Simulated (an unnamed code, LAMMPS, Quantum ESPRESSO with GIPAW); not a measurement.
# P6B6O24: 11B MQMAS, from peak positions to sites

The model is a borophosphate glass of 36 atoms, P6B6O24, relaxed by DFT; shifts by GIPAW (PBE, against BF3·OEt2), field gradients by PAW. The triple-quantum MAS spectrum is simulated at 11.7 T (159.9 MHz, spin 3/2), sheared, with both axes in ppm so that δ_F1 = δ_iso − (10/17) δ_QIS and the centre of gravity δ_F2 = δ_iso + δ_QIS.

```tsv
ridge	atoms	δ_F1 (ppm)	δ_F2 (ppm)
1	1	13.16	3.66
2	1	8.44	1.35
3	1	-1.40	-3.08
4	1	-2.03	-5.29
5	1	-3.41	-4.34
6	1	-4.45	-5.41
```

**Question.** Find δ_iso and P_Q for each ridge.

δ_iso = (17 δ_F1 + 10 δ_F2) / 27 and δ_QIS = (17/27)(δ_F2 − δ_F1) = −25000 (P_Q/ν0)² ppm, with P_Q = |C_Q| (1 + η²/3)^½.

```tsv
ridge	δ_iso (ppm)	P_Q (MHz)	surroundings in the model	mean bond (Å)	bridge angle (°)
1	9.6	2.47	B[3]	1.383	134
2	5.8	2.14	B[3]	1.381	142
3	-2.0	1.04	B[4]	1.490	136
4	-3.2	1.45	B[4]	1.480	133
5	-3.8	0.77	B[4]	1.480	137
6	-4.8	0.79	B[4]	1.478	143
```

The last columns come from the model and can't be read from the spectrum alone. By surroundings the 11B shifts are B[3]: 5.8 to 9.6; B[4]: -4.8 to -2.0 ppm. The shares of structural units belong to this one small cell, cooled at 20 K/ps, and are not those of a real glass; strain and the lack of motion tend to raise C_Q of tetrahedral and modifier sites. The response used a single k-point, (¼, ¼, ¼). In tests on three oxide cells of about 25 atoms that left errors of 1 to 3.5 ppm on Si and Al, under 1 ppm on B, Li and H and 5 to 12 ppm on O (r.m.s., against a shifted 2×2×2 mesh); other nuclei were not tested. Spans missed by up to 10 ppm on Si and Al and by tens of ppm on O, so none are given for anions. The reference line of 11B has a scatter of 0.19 ppm.

Measured cost of this study's runs, whether or not they are used above (PBE, BPO4, 36 atoms), on shared hosts:

| program | run | k-mesh | cutoff | hardware | wall time |
| --- | --- | --- | --- | --- | --- |
| unnamed code | SCF and fields at the nuclei | 2×2×2 | 420 eV | 4 threads of Arm Neoverse V1 | 15 s |

Each time is that of one step. Some steps read the files of earlier runs, which need not all be listed here.

[Logs are printed without paths, hosts, clocks, repeated set-up lines and the standing remarks that a program may print on its own settings, such as how far it seeks lower states.]

[Hosts, paths, dates, database ids (printed as entryN), source tags and the programs' standing remarks are cut or masked in the printed files.]

[Where a shifted k mesh is named, it is that of the shielding runs; field gradients and relaxations by the unnamed code can have run on the unshifted mesh.]

[This study's Quantum ESPRESSO runs used a patched development version (8.0dev).]
